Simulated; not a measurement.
# 1 ML Fe on Ru(0001), fcc site, 2 substrate layers: which magnetic order is lowest

Does 1 ML Fe on Ru(0001), fcc site, 2 substrate layers prefer parallel or opposed moments?

Method: PBE; plane-wave spin-polarised DFT, collinear, PAW, relaxation of atoms; PAW set soft_1.

## (1) Starting point

The cell holds 3 atoms: 2 Ru and 1 Fe. Its edges and angles: a = 2.706 Å, b = 2.706 Å, c = 18.235 Å, α = 90.0°, β = 90.0°, γ = 120.0°. pseudomorphic film on the measured substrate lattice, hard-sphere layer spacings, unrelaxed, 14 A of vacuum. Vacuum lies along c.

## (2) A first, coarse relaxation

The free atoms are relaxed at fixed cell.

input.yaml

```yaml
crystal:
  lattice:
    - [2.7058, 0.0, 0.0]
    - [-1.3529, 2.343292, 0.0]
    - [0.0, 0.0, 18.235418]
  atoms:
    - { symbol: Ru, position: [0.0, 0.0, 0.383868] }
    - { symbol: Ru, position: [0.666667, 0.333333, 0.501275] }
    - { symbol: Fe, position: [0.333333, 0.666667, 0.616132], spin: 2.8 }
magnetization:
  spin_polarized: true
kpoints:
  mp_grid: { grid: [12, 12, 1] }
hamiltonian:
  xc: pbe
  pseudopotentials: { kind: paw, paw: { folder: soft_1 } }
scf:
  occupations: { method: fermi_dirac, width: 0.1 }
  lower_state_search: "off"
relax:
  adjacent_minimum: "off"
  f_tol: 0.05
  max_steps: 40
```

Started as:

```
$ dft run input.yaml --threads 4 --pin off --max-ram 8192MiB --backend cpu --events-out ev --progress --plain --runs-dir out
```

Numbers of over 12 decimals in the logs are rounded to 6 here.

Log:

```text
Warning: the atoms were moved onto the symmetric positions of the space group found under crystal.symmetry.tolerance 1.0e-5 (fractional; no operation is sought that the atoms, as they stand in a round, miss by more than twice it, and no atom is moved by as much as it), and the run uses the moved positions. Before a round's move an operation carried an atom to 2.71e-6 Å from where it should land, the largest such dist [...]
Engine: dft, aarch64-unknown-linux-gnu
Pseudopotentials: kind: paw
Pseudopotential: Ru, paw, valence charge 16, recommended cutoff 420 eV (normal), soft_1/Ru.paw
Pseudopotential: Fe, paw, valence charge 16, recommended cutoff 420 eV (normal), soft_1/Fe.paw
Functional definition: PBE
  parameter kappa = 0.804
  parameter beta = 0.066725
  exchange = pbe_x(kappa = kappa, mu = beta*pi^2/3)
  correlation = pbe_c(beta = beta)
Crystal: 3 atoms, lattice volume = 115.621 Å³
Basis set: ecut = 420 eV, 2287 PW (Γ), exchange–correlation on 40×40×250 points (8 copies of the dense FFT grid, shifted against one another)
Bands: 31, of which v1, the nominal top of the filled ones, is band 24 counted from 1 (23 counted from 0)
Symmetry: 6 space group operations
Space group: P3m1 (ITA 156), of the structure as read, at distance tolerance 4.9e-5 Å
Magnetic group: BNS 156.49 (UNI 1279), of the structure as read, at distance tolerance 4.9e-5 Å
k-points: 19 of 144 (time reversal used)
Non-local potential: Ru, projectors of the file, l = 0: 3, l = 1: 2, l = 2: 2, l = 3: 1
Non-local potential: Fe, projectors of the file, l = 0: 3, l = 1: 2, l = 2: 3, l = 3: 1
PAW form: soft (Blöchl's): semilocal exchange-correlation on the pseudo side does not see the compensation charge
PAW one-centre angular grid: Ru, 590 points (default); XC on 64 Gauss nodes
PAW one-centre angular grid: Fe, 590 points (default); XC on 64 Gauss nodes
Initial density: superposition of atomic densities (neutral atoms: chi_scale 0, normalization atom)
Starting moments: Σ|m| = 2.8 μB on 1 of 3 sites
Initial wavefunctions: pseudopotential atomic-orbital guess
Functional: x = pbe(κ = 0.804, μ = 0.219515), c = pbe(β = 0.066725)
SCF iter   1: F=—  HF=-16239.600307 eV  |F-HF|=—  |Δ(HF+E_count)|=         —  Δρ=1.36e-1 (↑5.33e-2 ↓1.36e-1)  dr2=1.49e2  dr2_m=3.09e0  M=1.113 μB ∫|m|=1.357 μB  β_m=0.30  ethr=3.10e-3  ⟨swp⟩=8.2  Hψ=5724  notcnv=0
preconditioner: auto → LDOS  [metal: Δε(μ)=0.044 eV  Ē_g=5.572 eV  σ=0.100 eV  W_gap=0.11  n_scr=12 (ndim 8)  ℏωp=16.9 eV  f_vac=0.562  D(μ)=3.84/eV (n_scr^D=14)]
spin=Collinear: LDOS preconditioning applied to the charge; magnetization (m = ρ↑ − ρ↓) channel mixes plain (no charge-response kernel on spin).
SCF iter   2: F=—  HF=-16237.108321 eV  |F-HF|=—  |Δ(HF+E_count)|=    2.49e0  Δρ=8.54e-2 (↑4.34e-2 ↓8.54e-2)  dr2=8.11e1  dr2_m=6.92e-1  M=1.280 μB ∫|m|=1.661 μB  β_m=0.30  ethr=3.10e-3  ⟨swp⟩=2.5  Hψ=2568  notcnv=0
SCF iter   3: F=—  HF=-16235.619867 eV  |F-HF|=—  |Δ(HF+E_count)|=    1.49e0  Δρ=2.22e-2 (↑1.57e-2 ↓2.22e-2)  dr2=8.87e-1  dr2_m=2.35e-1  M=2.060 μB ∫|m|=2.524 μB  β_m=1.00  ethr=3.10e-3  ⟨swp⟩=3.0  Hψ=2325  notcnv=0
SCF iter   4: F=—  HF=-16235.541700 eV  |F-HF|=—  |Δ(HF+E_count)|=   7.82e-2  Δρ=1.10e-2 (↑1.10e-2 ↓5.40e-3)  dr2=1.32e0  dr2_m=1.24e-2  M=1.996 μB ∫|m|=2.687 μB  β_m=1.00  ethr=1.85e-3  ⟨swp⟩=2.6  Hψ=2239  notcnv=0
SCF iter   5: F=—  HF=-16235.585251 eV  |F-HF|=—  |Δ(HF+E_count)|=   4.36e-2  Δρ=1.52e-2 (↑4.92e-3 ↓1.52e-2)  dr2=1.13e0  dr2_m=8.84e-2  M=2.204 μB ∫|m|=2.980 μB  β_m=1.00  ethr=1.85e-3  ⟨swp⟩=2.0  Hψ=1332  notcnv=0
SCF iter   6: F=—  HF=-16235.579526 eV  |F-HF|=—  |Δ(HF+E_count)|=   5.73e-3  Δρ=9.21e-3 (↑2.93e-3 ↓9.21e-3)  dr2=8.69e-1  dr2_m=1.44e-2  M=2.286 μB ∫|m|=3.114 μB  β_m=1.00  ethr=1.85e-3  ⟨swp⟩=1.0  Hψ=1290  notcnv=0
SCF iter   7: F=—  HF=-16235.595035 eV  |F-HF|=—  |Δ(HF+E_count)|=   1.55e-2  Δρ=1.71e-3 (↑1.71e-3 ↓1.39e-3)  dr2=3.22e-2  dr2_m=4.16e-4  M=2.232 μB ∫|m|=3.115 μB  β_m=0.30  ethr=1.81e-3  ⟨swp⟩=1.3  Hψ=1292  notcnv=0
Mixer restart at iter 7: flushing history
spin-set hold released at iteration 7 (site moments contracting): the magnetisation degrees of freedom join the quasi-Newton model from the next iteration; the mixer history was flushed
SCF iter   8: F=—  HF=-16235.622028 eV  |F-HF|=—  |Δ(HF+E_count)|=   2.70e-2  Δρ=2.28e-3 (↑7.54e-4 ↓2.28e-3)  dr2=4.31e-2  dr2_m=1.17e-3  M=2.250 μB ∫|m|=3.151 μB  β_m=0.65  ethr=6.70e-5  ⟨swp⟩=1.9  Hψ=1716  notcnv=0
SCF iter   9: F=—  HF=-16235.656133 eV  |F-HF|=—  |Δ(HF+E_count)|=   3.41e-2  Δρ=4.34e-3 (↑8.52e-4 ↓4.34e-3)  dr2=8.43e-2  dr2_m=6.16e-3  M=2.297 μB ∫|m|=3.253 μB  β_m=0.65  ethr=6.70e-5  ⟨swp⟩=2.0  Hψ=1553  notcnv=0
SCF iter  10: F=—  HF=-16235.656930 eV  |F-HF|=—  |Δ(HF+E_count)|=   7.97e-4  Δρ=1.86e-3 (↑8.90e-4 ↓1.86e-3)  dr2=3.18e-2  dr2_m=1.63e-3  M=2.291 μB ∫|m|=3.269 μB  β_m=0.82  ethr=6.70e-5  ⟨swp⟩=1.2  Hψ=1211  notcnv=0
SCF iter  11: F=—  HF=-16235.658059 eV  |F-HF|=—  |Δ(HF+E_count)|=   1.13e-3  Δρ=1.49e-3 (↑1.49e-3 ↓1.05e-3)  dr2=7.28e-3  dr2_m=1.10e-4  M=2.275 μB ∫|m|=3.302 μB  β_m=0.67  ethr=6.63e-5  ⟨swp⟩=1.6  Hψ=1421  notcnv=0
SCF iter  12: F=—  HF=-16235.657434 eV  |F-HF|=—  |Δ(HF+E_count)|=   6.24e-4  Δρ=4.76e-4 (↑2.08e-4 ↓4.76e-4)  dr2=5.85e-4  dr2_m=9.57e-5  M=2.255 μB ∫|m|=3.291 μB  β_m=0.70  ethr=1.52e-5  ⟨swp⟩=2.1  Hψ=1646  notcnv=0
SCF iter  13: F=—  HF=-16235.657444 eV  |F-HF|=—  |Δ(HF+E_count)|=   9.81e-6  Δρ=1.64e-4 (↑1.64e-4 ↓1.56e-4)  dr2=7.83e-5  dr2_m=2.33e-5  M=2.252 μB ∫|m|=3.294 μB  β_m=0.85  ethr=1.22e-6  ⟨swp⟩=2.1  Hψ=1593  notcnv=0
SCF iter  14: F=—  HF=-16235.657465 eV  |F-HF|=—  |Δ(HF+E_count)|=   2.06e-5  Δρ=1.39e-4 (↑1.28e-4 ↓1.39e-4)  dr2=1.07e-4  dr2_m=9.98e-6  M=2.246 μB ∫|m|=3.297 μB  β_m=0.92  ethr=1.30e-7  ⟨swp⟩=4.8  Hψ=3898  notcnv=0
SCF iter  15: F=-16235.657446 eV  HF=-16235.657477 eV  |F-HF|=3.15e-5  |Δ(HF+E_count)|=   1.23e-5  Δρ=7.09e-5 (↑3.84e-5 ↓7.09e-5)  dr2=3.38e-5  dr2_m=9.15e-7  M=2.238 μB ∫|m|=3.306 μB  ethr=1.30e-7  ⟨swp⟩=3.0  Hψ=4183  notcnv=0
SCF 1 converged in 15 iterations: F = -16235.657446 eV  dr2 = 3.38e-5
[...]
relax step   1: F+E_penalty+E_count = -16235.65744556 eV  Δ(F+E_penalty+E_count) = +0.000e0 eV  max|allowed force component| = 5.476e-1 eV/Å  Δτ_max = 0.0000 Å  (15 SCF iters, dr2 threshold 6.25e-5 eV, accepted)
[...]
relax step   2: F+E_penalty+E_count = -16235.67080211 eV  Δ(F+E_penalty+E_count) = -1.336e-2 eV  max|allowed force component| = 2.711e-1 eV/Å  Δτ_max = 0.0572 Å  (8 SCF iters, dr2 threshold 1.87e-5 eV, accepted)
[...]
relax step   4: F+E_penalty+E_count = -16235.67668529 eV  Δ(F+E_penalty+E_count) = -1.329e-6 eV  max|allowed force component| = 3.120e-2 eV/Å  Δτ_max = 0.0000 Å  (5 SCF iters, accepted)
SCF converged after 5 iterations
Magnetization: 2.3459 μB (25.1729 up, 22.8271 down)
Absolute magnetization: 3.2867 μB (∫|ρ↑−ρ↓|, with the PAW one-centre terms)
Spin contamination: 0.5886 ħ² per cell (⟨S²⟩ above its minimum at these occupations)
Per-site moments (μB) at R_I (Å): [(-0.231044, 1.070684), (-0.120596, 1.070684), (2.752084, 1.088243)]
Free energy (F): -16235.676685 eV
Harris-Foulkes:  -16235.676685 eV  (|F-HF|=1.79e-8)
Internal energy: -16235.503312 eV  (E = F + TS)
E sigma→0 (E₀):  -16235.589999 eV
Entropy (-TS):   -0.173373 eV (-57.791 meV/atom)
Fermi energy:    4.285220 eV
--- Per-component energies (eV) ---
  E_band       = -1154.599059
  E_kinetic    = 1243.349831
  E_local      = -49365.786439  (includes V_loc(G=0)·N_el)
  E_nonlocal   = 1120.462274
  E_hartree    = 23657.170173
  E_xc         = -446.084953
  E_vxc        = -565.826974  (∫ρ·V_xc dr)
  E_paw        = -8387.401456  (= ΣΔE_a)
  E_vpaw       = -901.140629  (= ΣTr[D̂ρ^β])
  E_aug_tail   = 0.000297  (compensation charges beyond the density's cutoff)
  E_ewald      = 15942.786962
  E_smearing   = -0.173373  (= −TS)
  E_closure    = -0.000000  (closes the sum)
  Σ components = -16235.676685   (vs F -16235.676685, Δ=0.00e0)
--- Forces (eV/Å), atoms counted from 1 ---
  atom   1  Ru     0.00000000     0.00000000    -0.00677354
  atom   2  Ru    -0.00000000     0.00000000    -0.02443527
  atom   3  Fe     0.00000000    -0.00000000     0.03118864
  max |Σ_I F_I| component: 2.02e-5 eV/Å
--- Relaxed structure (4 steps of the walk, 4 accepted, 0 SCFs on fresh bases) ---
  F+E_penalty+E_count = -16235.67668529 eV   max|allowed force component| = 3.120e-2 eV/Å
  atoms:
    - { symbol: Ru, position: [9.556716436003716e-19, 0, 0.385784] }
    - { symbol: Ru, position: [0.666667, 0.333333, 0.499455] }
    - { symbol: Fe, position: [0.333333, 0.666667, 0.616036] }
```

Wall time 9.6 s (4 threads of Arm Neoverse V2, shared host); peak memory 0.43 GiB.

Relaxation path:

```tsv
step	energy less that of the first step (eV)	largest force component (eV/Å)
1	0.0000	0.5476
2	-0.0134	0.2711
3	-0.0192	0.0315
4	-0.0192	0.0312
```

The run keeps the 6 symmetry operations that it works with, so distortions that break them were not tested.

The atoms that moved most (Å):

```tsv
atom	dx	dy	dz	length
Ru1	0.000	0.000	0.035	0.035
Ru2	0.000	0.000	-0.033	0.033
```

The relaxed structure:

```cif
data_structure
_symmetry_space_group_name_H-M 'P 1'
_symmetry_Int_Tables_number 1
_cell_length_a 2.7058
_cell_length_b 2.7058
_cell_length_c 18.2354
_cell_angle_alpha 90.000
_cell_angle_beta 90.000
_cell_angle_gamma 120.000
_cell_volume 115.62
loop_
_atom_site_label
_atom_site_type_symbol
_atom_site_fract_x
_atom_site_fract_y
_atom_site_fract_z
_atom_site_occupancy
Ru1 Ru 0.00000 0.00000 0.38578 1
Ru2 Ru 0.66667 0.33333 0.49946 1
Fe3 Fe 0.33333 0.66667 0.61604 1
```

The relaxation ends 6.4 meV an atom lower, with a largest force component of 0.031 eV/Å.

## (3) Relaxation

The relaxation goes on from the geometry reached so far.

input.yaml, the sections that differ from step 2:

```yaml
crystal:
  lattice:
    - [2.70580027, 0.0, 0.0]
    - [-1.35290013, 2.34329177, 0.0]
    - [0.0, 0.0, 18.235418]
  atoms:
    - { symbol: Ru, position: [0.0, 0.0, 0.38578389] }
    - { symbol: Ru, position: [0.66666667, 0.33333333, 0.49945511] }
    - { symbol: Fe, position: [0.33333333, 0.66666667, 0.61603601], spin: 2.8 }
kpoints:
  mp_grid: { grid: [18, 18, 1] }
relax:
  adjacent_minimum: "off"
  f_tol: 0.01
  max_steps: 60
# magnetization, hamiltonian, scf: as in step 2
```

Log:

```text
[...]
Crystal: 3 atoms, lattice volume = 115.621 Å³
Basis set: ecut = 420 eV, 2287 PW (Γ), exchange–correlation on 40×40×250 points (8 copies of the dense FFT grid, shifted against one another)
Bands: 31, of which v1, the nominal top of the filled ones, is band 24 counted from 1 (23 counted from 0)
Symmetry: 6 space group operations
[...]
k-points: 37 of 324 (time reversal used)
[...]
Starting moments: Σ|m| = 2.8 μB on 1 of 3 sites
[...]
SCF iter   1: F=—  HF=-16239.511164 eV  |F-HF|=—  |Δ(HF+E_count)|=         —  Δρ=1.32e-1 (↑5.24e-2 ↓1.32e-1)  dr2=1.40e2  dr2_m=2.88e0  M=1.185 μB ∫|m|=1.386 μB  β_m=0.30  ethr=3.10e-3  ⟨swp⟩=8.2  Hψ=11284  notcnv=0
[...]
SCF iter  16: F=-16235.680628 eV  HF=-16235.680630 eV  |F-HF|=1.40e-6  |Δ(HF+E_count)|=   3.10e-7  Δρ=2.03e-5 (↑9.44e-6 ↓2.03e-5)  dr2=1.59e-6  dr2_m=1.29e-7  M=2.415 μB ∫|m|=3.234 μB  ethr=5.21e-9  ⟨swp⟩=5.0  Hψ=7890  notcnv=0
SCF 1 converged in 16 iterations: F = -16235.680628 eV  dr2 = 1.59e-6
[...]
relax step   1: F+E_penalty+E_count = -16235.68062848 eV  Δ(F+E_penalty+E_count) = +0.000e0 eV  max|allowed force component| = 3.816e-2 eV/Å  Δτ_max = 0.0000 Å  (16 SCF iters, dr2 threshold 2.50e-6 eV, accepted)
[...]
relax step   2: F+E_penalty+E_count = -16235.68077346 eV  Δ(F+E_penalty+E_count) = -1.450e-4 eV  max|allowed force component| = 2.303e-2 eV/Å  Δτ_max = 0.0039 Å  (8 SCF iters, accepted)
[...]
relax step   3: F+E_penalty+E_count = -16235.68080230 eV  Δ(F+E_penalty+E_count) = -2.884e-5 eV  max|allowed force component| = 5.820e-3 eV/Å  Δτ_max = 0.0021 Å  (9 SCF iters, accepted)
SCF converged after 9 iterations
Magnetization: 2.4331 μB (25.2166 up, 22.7834 down)
Absolute magnetization: 3.2388 μB (∫|ρ↑−ρ↓|, with the PAW one-centre terms)
[...]
Per-site moments (μB) at R_I (Å): [(-0.193419, 1.069781), (-0.092456, 1.069781), (2.767652, 1.091442)]
Free energy (F): -16235.680802 eV
[...]
Internal energy: -16235.510121 eV  (E = F + TS)
E sigma→0 (E₀):  -16235.595462 eV
Entropy (-TS):   -0.170681 eV (-56.894 meV/atom)
Fermi energy:    4.293957 eV
[...]
--- Forces (eV/Å), atoms counted from 1 ---
  atom   1  Ru    -0.00000000     0.00000000    -0.00578224
  atom   2  Ru     0.00000000     0.00000000     0.00583532
  atom   3  Fe     0.00000000    -0.00000000     0.00005895
  max |Σ_I F_I| component: 1.12e-4 eV/Å
--- Relaxed structure (3 steps of the walk, 3 accepted, 0 SCFs on fresh bases) ---
  F+E_penalty+E_count = -16235.68080230 eV   max|allowed force component| = 5.820e-3 eV/Å
  atoms:
    - { symbol: Ru, position: [0, 0, 0.385708] }
    - { symbol: Ru, position: [0.666667, 0.333333, 0.499229] }
    - { symbol: Fe, position: [0.333333, 0.666667, 0.616338] }
```

It took 16 s on 4 threads; peak memory 0.51 GiB; 59 s of CPU time.

Step by step:

```tsv
step	energy less that of the first step (eV)	largest force component (eV/Å)
1	0.0000	0.0382
2	-0.0001	0.0230
3	-0.0002	0.0058
```

Forces are held to the 6 operations that the run works with; a distortion that breaks them can't arise in this run.

Final coordinates:

```cif
data_structure
_symmetry_space_group_name_H-M 'P 1'
_symmetry_Int_Tables_number 1
_cell_length_a 2.7058
_cell_length_b 2.7058
_cell_length_c 18.2354
_cell_angle_alpha 90.000
_cell_angle_beta 90.000
_cell_angle_gamma 120.000
_cell_volume 115.62
loop_
_atom_site_label
_atom_site_type_symbol
_atom_site_fract_x
_atom_site_fract_y
_atom_site_fract_z
_atom_site_occupancy
Ru1 Ru 0.00000 0.00000 0.38571 1
Ru2 Ru 0.66667 0.33333 0.49923 1
Fe3 Fe 0.33333 0.66667 0.61634 1
```

(Part 1 of 2 ends here.)

[Logs and program files are shortened in this print: banners, set-up blocks, solver, clock and traceback lines can be left out without a mark of their own.]

[Logs are printed without paths, hosts, clocks, repeated set-up lines and the standing remarks that a program may print on its own settings, such as how far it seeks lower states.]

[Hosts, paths, dates, database ids (printed as entryN), source tags and the programs' standing remarks are cut or masked in the printed files.]

[Where a cell is said to come from a database of computed structures, the database is the Materials Project.]
